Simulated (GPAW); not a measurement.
# 1T-BiSBr monolayer: work function by functional and basis, part 2 of 2

Aim: the work function of both faces of 1T-BiSBr monolayer, and its spread over functionals and bases. Where a layer proves gapped, the work function hangs on where the smearing puts the Fermi level, and the band edges take its place.

GPAW 26.7.0; GPAW, PAW setups; layer in a repeated cell with vacuum, relaxation of atoms and in-plane cell (the session's first sound run).

So far, upper work function (eV): step 3 (plane waves, PBE) 5.68; step 4 (RPBE) 5.57; step 5 (GPAW, PAW setups) 6.05; step 6 (revPBE) 5.57.

## Step 7: OptPBE vdW: xc = "optPBE-vdW"

Level of this step: GPAW, PAW setups; slab in vacuum (GPAW).

The same geometry under optPBE-vdW, to see how far the functional moves the levels against the vacuum (the van der Waals functionals take revPBE setups).

File run.py:

```python
import json
import numpy as np
from ase import Atoms
from gpaw import GPAW, PW

slab = Atoms(
    ['Br', 'Bi', 'S'],
    positions=[
        [2.05180, 1.18461, 7.00000],
        [-0.00000, 0.00000, 8.95797],
        [0.00000, 2.36920, 10.35569]],
    cell=[[4.10358, 0.0, 0.0], [-2.05179, 3.55381, 0.0], [0.0, 0.0, 17.3557]],
    pbc=[True, True, False])

slab.calc = GPAW(mode=PW(400), xc='optPBE-vdW', kpts={'size': (9, 9, 1), 'gamma': True},
                 occupations={'name': 'fermi-dirac', 'width': 0.05}, nbands='160%',
                 convergence={'density': 1e-05}, maxiter=200,
                 poissonsolver={'dipolelayer': 'xy'},
                 symmetry={'tolerance': 1e-3}, txt='slab.txt')
result = {}
energy = slab.get_potential_energy()
fermi = slab.calc.get_fermi_level()
v = slab.calc.get_electrostatic_potential().mean((0, 1)) - fermi
n = slab.calc.get_pseudo_density().mean((0, 1))
L = slab.cell[2, 2]
z = np.arange(len(v)) * L / len(v)
low, high = slab.positions[:, 2].min(), slab.positions[:, 2].max()
below, above = np.interp([low - 4.8, high + 4.8], z, v)
slopes = [np.interp(x, z, np.gradient(v, z)) for x in (low - 4.8, high + 4.8)]
eps = np.array([[slab.calc.get_eigenvalues(k, s) for k in range(len(slab.calc.get_ibz_k_points()))]
                for s in range(slab.calc.get_number_of_spins())]) - fermi
top, bottom = eps[eps < 0].max(), eps[eps > 0].min()
dipole = slab.get_dipole_moment()[2]
print(f'energy {energy:.4f} eV, Fermi level {fermi:.4f} eV, dipole {dipole:.5f} e A')
print(f'potential 4.8 A off the faces, from the Fermi level: lower {below:.4f} eV, upper {above:.4f} eV')
print(f'slope of the potential there: lower {slopes[0]:.5f}, upper {slopes[1]:.5f} eV/A')
print(f'nearest levels on the mesh: {top:.4f} and {bottom:.4f} eV')
print('magnetic moment', round(slab.get_magnetic_moment(), 3))
result.update(energy=energy, fermi=fermi, dipole=dipole, below=below, above=above, slopes=slopes, edges=[top, bottom],
              z=z.tolist(), v=v.tolist(), n=n.tolist(), positions=slab.positions.tolist(),
              forces=slab.get_forces(apply_constraint=False).tolist(), moments=slab.get_magnetic_moments().tolist())
json.dump(result, open('result.json', 'w'))
```

Launch:

```bash
$ OMP_NUM_THREADS=1 OPENBLAS_NUM_THREADS=1 python run.py
```

What it wrote:

```text
energy -44.6735 eV, Fermi level -2.3738 eV, dipole 0.00143 e A
potential 4.8 A off the faces, from the Fermi level: lower 5.8928 eV, upper 5.8739 eV
slope of the potential there: lower -0.00007, upper 0.00004 eV/A
nearest levels on the mesh: -0.9509 and 0.8477 eV
magnetic moment 0.0
```

The job ended after 18 s (1 thread of AMD EPYC 9R14 (Zen 4), shared host; peak memory 0.38 GiB).

Numbers from this step:

```yaml
dipole_along_the_normal: 0.001428 e·Å
levels_nearest_the_fermi_level_on_the_mesh: -0.9509, 0.8477 eV from the Fermi level
upper_work_function: 5.874 eV
lower_work_function: 5.893 eV
upper_ionisation_energy: 6.825 eV
```

The electrostatic potential energy of an electron (without an applied field's), less the Fermi level, planar mean by z:

```
z (Å)  electrostatic potential energy of an electron (without an applied field's), less the Fermi level, planar mean (eV)
  0.0                                                                                                                5.88
  0.5                                                                                                                5.89
  1.0                                                                                                                5.89
  1.5                                                                                                                5.89
  2.0                                                                                                                5.89
  2.5                                                                                                                5.89
  3.0                                                                                                                5.89
  3.5                                                                                                                5.89
  4.0                                                                                                                5.89
  4.5                                                                                                                5.88
  5.0                                                                                                                5.82
  5.5                                                                                                                5.54
  6.0                                                                                                                4.24
  6.5                                                                                                               -1.33
  7.0                                                                                                               -9.07
  7.5                                                                                                               -2.96
  8.0                                                                                                              -0.928
  8.5                                                                                                               -8.26
  9.0                                                                                                               -15.3
  9.5                                                                                                               -7.76
 10.0                                                                                                               -6.87
 10.5                                                                                                               -8.60
 11.0                                                                                                                1.43
 11.5                                                                                                                4.86
 12.0                                                                                                                5.65
 12.5                                                                                                                5.82
 13.0                                                                                                                5.86
 13.5                                                                                                                5.87
 14.0                                                                                                                5.87
 14.5                                                                                                                5.87
 15.0                                                                                                                5.87
 15.5                                                                                                                5.87
 16.0                                                                                                                5.87
 16.5                                                                                                                5.87
 17.0                                                                                                                5.87
```

The highest filled level lies 0.951 eV under the Fermi level, so the ionisation energy from the upper face is 5.874 + 0.951 = 6.825 eV, against 6.614 eV in the base run.

## Step 8: Self-consistent run: xc = "LDA"

The same geometry under LDA, to see how far the functional moves the levels against the vacuum.

run.py, as its differences from that of step 7:

```diff
@@ -14,3 +14,3 @@
 
-slab.calc = GPAW(mode=PW(400), xc='optPBE-vdW', kpts={'size': (9, 9, 1), 'gamma': True},
+slab.calc = GPAW(mode=PW(400), xc='LDA', kpts={'size': (9, 9, 1), 'gamma': True},
                  occupations={'name': 'fermi-dirac', 'width': 0.05}, nbands='160%',
```

What it wrote:

```text
energy -13.4580 eV, Fermi level -2.5563 eV, dipole 0.00452 e A
potential 4.8 A off the faces, from the Fermi level: lower 6.0113 eV, upper 5.9542 eV
slope of the potential there: lower -0.00005, upper 0.00002 eV/A
nearest levels on the mesh: -0.8536 and 0.7478 eV
magnetic moment 0.0
```

Wall time 11 s (1 thread); peak memory 0.2 GiB.

This step gave:

* dipole along the normal: 0.004517 e·Å
* levels nearest the Fermi level on the mesh: -0.8536, 0.7478 eV from the Fermi level
* upper work function: 5.954 eV
* lower work function: 6.011 eV
* upper ionisation energy: 6.808 eV

The highest filled level lies 0.854 eV under the Fermi level, so the ionisation energy from the upper face is 5.954 + 0.854 = 6.808 eV, against 6.614 eV in the base run.

## Step 9: Real-space grid: mode = "fd"

A real-space grid is a second complete basis, so it checks the plane-wave result.

run.py, as its differences from that of step 8:

```diff
@@ -3,3 +3,3 @@
 from ase import Atoms
-from gpaw import GPAW, PW
+from gpaw import GPAW
 
@@ -14,3 +14,3 @@
 
-slab.calc = GPAW(mode=PW(400), xc='LDA', kpts={'size': (9, 9, 1), 'gamma': True},
+slab.calc = GPAW(mode='fd', h=0.18, xc='PBE', kpts={'size': (9, 9, 1), 'gamma': True},
                  occupations={'name': 'fermi-dirac', 'width': 0.05}, nbands='160%',
```

What it wrote:

```text
energy -11.9842 eV, Fermi level -5.6913 eV, dipole 0.00177 e A
potential 4.8 A off the faces, from the Fermi level: lower 5.7026 eV, upper 5.6801 eV
slope of the potential there: lower -0.00003, upper 0.00005 eV/A
nearest levels on the mesh: -0.9315 and 0.8247 eV
magnetic moment 0.0
```

It took 53 s on 1 thread; peak memory 0.47 GiB.

This step gave:

- dipole along the normal: 0.001772 e·Å
- levels nearest the Fermi level on the mesh: -0.9315, 0.8247 eV from the Fermi level
- upper work function: 5.680 eV
- lower work function: 5.703 eV
- upper ionisation energy: 6.612 eV

The highest filled level lies 0.931 eV under the Fermi level, so the ionisation energy from the upper face is 5.680 + 0.931 = 6.612 eV, against 6.614 eV in the base run.

## Step 10: Atomic orbitals: mode = "lcao"

Atom-centred orbitals end a few angstrom from the surface, which tests how much the density's tail matters.

run.py, as its differences from that of step 9:

```diff
@@ -14,4 +14,4 @@
 
-slab.calc = GPAW(mode='fd', h=0.18, xc='PBE', kpts={'size': (9, 9, 1), 'gamma': True},
-                 occupations={'name': 'fermi-dirac', 'width': 0.05}, nbands='160%',
+slab.calc = GPAW(mode='lcao', basis='dzp', h=0.18, xc='PBE', kpts={'size': (9, 9, 1), 'gamma': True},
+                 occupations={'name': 'fermi-dirac', 'width': 0.05}, nbands='120%',
                  convergence={'density': 1e-05}, maxiter=200,
```

What it wrote:

```text
energy -10.3994 eV, Fermi level -5.4941 eV, dipole -0.00586 e A
potential 4.8 A off the faces, from the Fermi level: lower 5.4580 eV, upper 5.5302 eV
slope of the potential there: lower 0.00000, upper 0.00000 eV/A
nearest levels on the mesh: -0.9508 and 0.8473 eV
magnetic moment 0.0
```

Wall time 16 s (1 thread); peak memory 0.27 GiB.

Numbers from this step:

| Item | Value |
| --- | --- |
| dipole along the normal | -0.005863 e·Å |
| levels nearest the Fermi level on the mesh | -0.9508, 0.8473 eV from the Fermi level |
| upper work function | 5.530 eV |
| lower work function | 5.458 eV |
| upper ionisation energy | 6.481 eV |

Table of electrostatic potential energy of an electron (without an applied field's), less the Fermi level, planar mean by z:

```
z (Å)  electrostatic potential energy of an electron (without an applied field's), less the Fermi level, planar mean (eV)
  0.0                                                                                                                5.49
  0.5                                                                                                                5.46
  1.0                                                                                                                5.46
  1.5                                                                                                                5.46
  2.0                                                                                                                5.46
  2.5                                                                                                                5.46
  3.0                                                                                                                5.46
  3.5                                                                                                                5.46
  4.0                                                                                                                5.46
  4.5                                                                                                                5.46
  5.0                                                                                                                5.44
  5.5                                                                                                                5.25
  6.0                                                                                                                4.03
  6.5                                                                                                               -1.43
  7.0                                                                                                               -9.19
  7.5                                                                                                               -3.07
  8.0                                                                                                               -1.06
  8.5                                                                                                               -8.40
  9.0                                                                                                               -15.4
  9.5                                                                                                               -7.93
 10.0                                                                                                               -7.05
 10.5                                                                                                               -8.71
 11.0                                                                                                                1.32
 11.5                                                                                                                4.70
 12.0                                                                                                                5.41
 12.5                                                                                                                5.52
 13.0                                                                                                                5.53
 13.5                                                                                                                5.53
 14.0                                                                                                                5.53
 14.5                                                                                                                5.53
 15.0                                                                                                                5.53
 15.5                                                                                                                5.53
 16.0                                                                                                                5.53
 16.5                                                                                                                5.53
 17.0                                                                                                                5.53
```

The highest filled level lies 0.951 eV under the Fermi level, so the ionisation energy from the upper face is 5.530 + 0.951 = 6.481 eV, against 6.614 eV in the base run.

## Step 11: Cost and result by level

Times are for 1 thread of AMD EPYC 9R14 (Zen 4), shared host. The series side by side:

| no. | run | upper ionisation energy (eV) | time | memory (GiB) |
| --- | --- | --- | --- | --- |
| 1 | pw | 6.614 | 11 s | 0.21 |
| 2 | RPBE | 6.545 | 12 s | 0.21 |
| 3 | vdW DF2 | 6.983 | 19 s | 0.38 |
| 4 | revPBE | 6.537 | 11 s | 0.21 |
| 5 | optPBE vdW | 6.825 | 18 s | 0.38 |
| 6 | LDA | 6.808 | 11 s | 0.2 |
| 7 | fd | 6.612 | 53 s | 0.47 |
| 8 | lcao | 6.481 | 16 s | 0.27 |

## Step 12: Side by side

Results and costs are gathered.

This step: comparison of work functions, dipole and cost (GPAW 26.7.0).

Ladder, by row:

```
      step  code  work function, upper (eV)  work function, lower (eV)  dipole (e Å)  wall time (s)  peak memory (GiB)  threads
        pw  GPAW                      5.683                      5.704      0.001596          11.15               0.21        1
      RPBE  GPAW                      5.566                      5.583      0.001258          11.59               0.21        1
   vdW-DF2  GPAW                      6.048                      6.055       4.30e-4          18.99               0.38        1
    revPBE  GPAW                      5.569                      5.586      0.001283          11.43               0.21        1
optPBE-vdW  GPAW                      5.874                      5.893      0.001428          18.19               0.38        1
       LDA  GPAW                      5.954                      6.011      0.004517          10.62                0.2        1
        fd  GPAW                       5.68                      5.703      0.001772          53.35               0.47        1
      lcao  GPAW                       5.53                      5.458     -0.005863          16.38               0.27        1
```

## Step 13: A changed run

One more run, with changed settings.

This step: GPAW, PAW setups; slab in vacuum (GPAW 26.7.0).

run.py, as its differences from that of step 10:

```diff
@@ -3,3 +3,3 @@
 from ase import Atoms
-from gpaw import GPAW
+from gpaw import GPAW, PW
 
@@ -14,5 +14,5 @@
 
-slab.calc = GPAW(mode='lcao', basis='dzp', h=0.18, xc='PBE', kpts={'size': (9, 9, 1), 'gamma': True},
-                 occupations={'name': 'fermi-dirac', 'width': 0.05}, nbands='120%',
-                 convergence={'density': 1e-05}, maxiter=200,
+slab.calc = GPAW(mode=PW(400), xc='PBE', kpts={'size': (9, 9, 1), 'gamma': True},
+                 occupations={'name': 'fermi-dirac', 'width': 0.05}, nbands='160%',
+                 convergence={'density': 1e-05}, maxiter=3,
                  poissonsolver={'dipolelayer': 'xy'},
```

What it wrote:

```text
gpaw.KohnShamConvergenceError
```

Wall time 4.3 s (1 thread); peak memory 0.21 GiB.

No converged result was reached; the numbers in the log don't describe the system.

The fault put into the input: too few SCF iterations (maxiter = 3).

## Step 14: Results

| Item | Value |
| --- | --- |
| work function, upper and lower face (Fermi level placed in the gap by the smearing) | 5.683 and 5.704 eV |
| ionisation energy from the upper face (highest filled level on the mesh) | 6.61 eV |
| electron affinity from the upper face (lowest empty Kohn-Sham level on the mesh) | 4.86 eV |
| dipole along the normal | 0.00160 e Å |

**Reading.** With plane waves and PBE the ionisation energy from the upper face is 6.61 eV and the Kohn-Sham electron affinity 4.86 eV. The levels nearest the Fermi level on the mesh lie 1.76 eV apart, so the slab is gapped there: the smearing puts the Fermi level inside the gap, and from either face the ionisation energy is the work function plus 0.93 eV. Both are Kohn-Sham levels on the mesh, and semilocal gaps are too small, so the affinity tends to come out too large and the ionisation energy too small. Work functions of a gapped slab move with the place of the Fermi level in the gap; over the runs without a planted fault the highest filled level on the mesh lies 6.48 (lcao) to 6.98 eV (vdW-DF2) under the upper vacuum level. With elements this heavy, spin-orbit coupling can move band edges by tenths of an eV. The small printed dipole stands for a step of -20 meV from the lower to the upper face, and the probes find -21 meV; values this small are near the numerical noise of both. The layer's cell and atoms come from the relaxation; spin-orbit coupling and temperature are left out.

[Logs are printed without paths, hosts, clocks, repeated set-up lines and the standing remarks that a program may print on its own settings, such as how far it seeks lower states.]

[Hosts, paths, dates, database ids (printed as entryN), source tags and the programs' standing remarks are cut or masked in the printed files.]
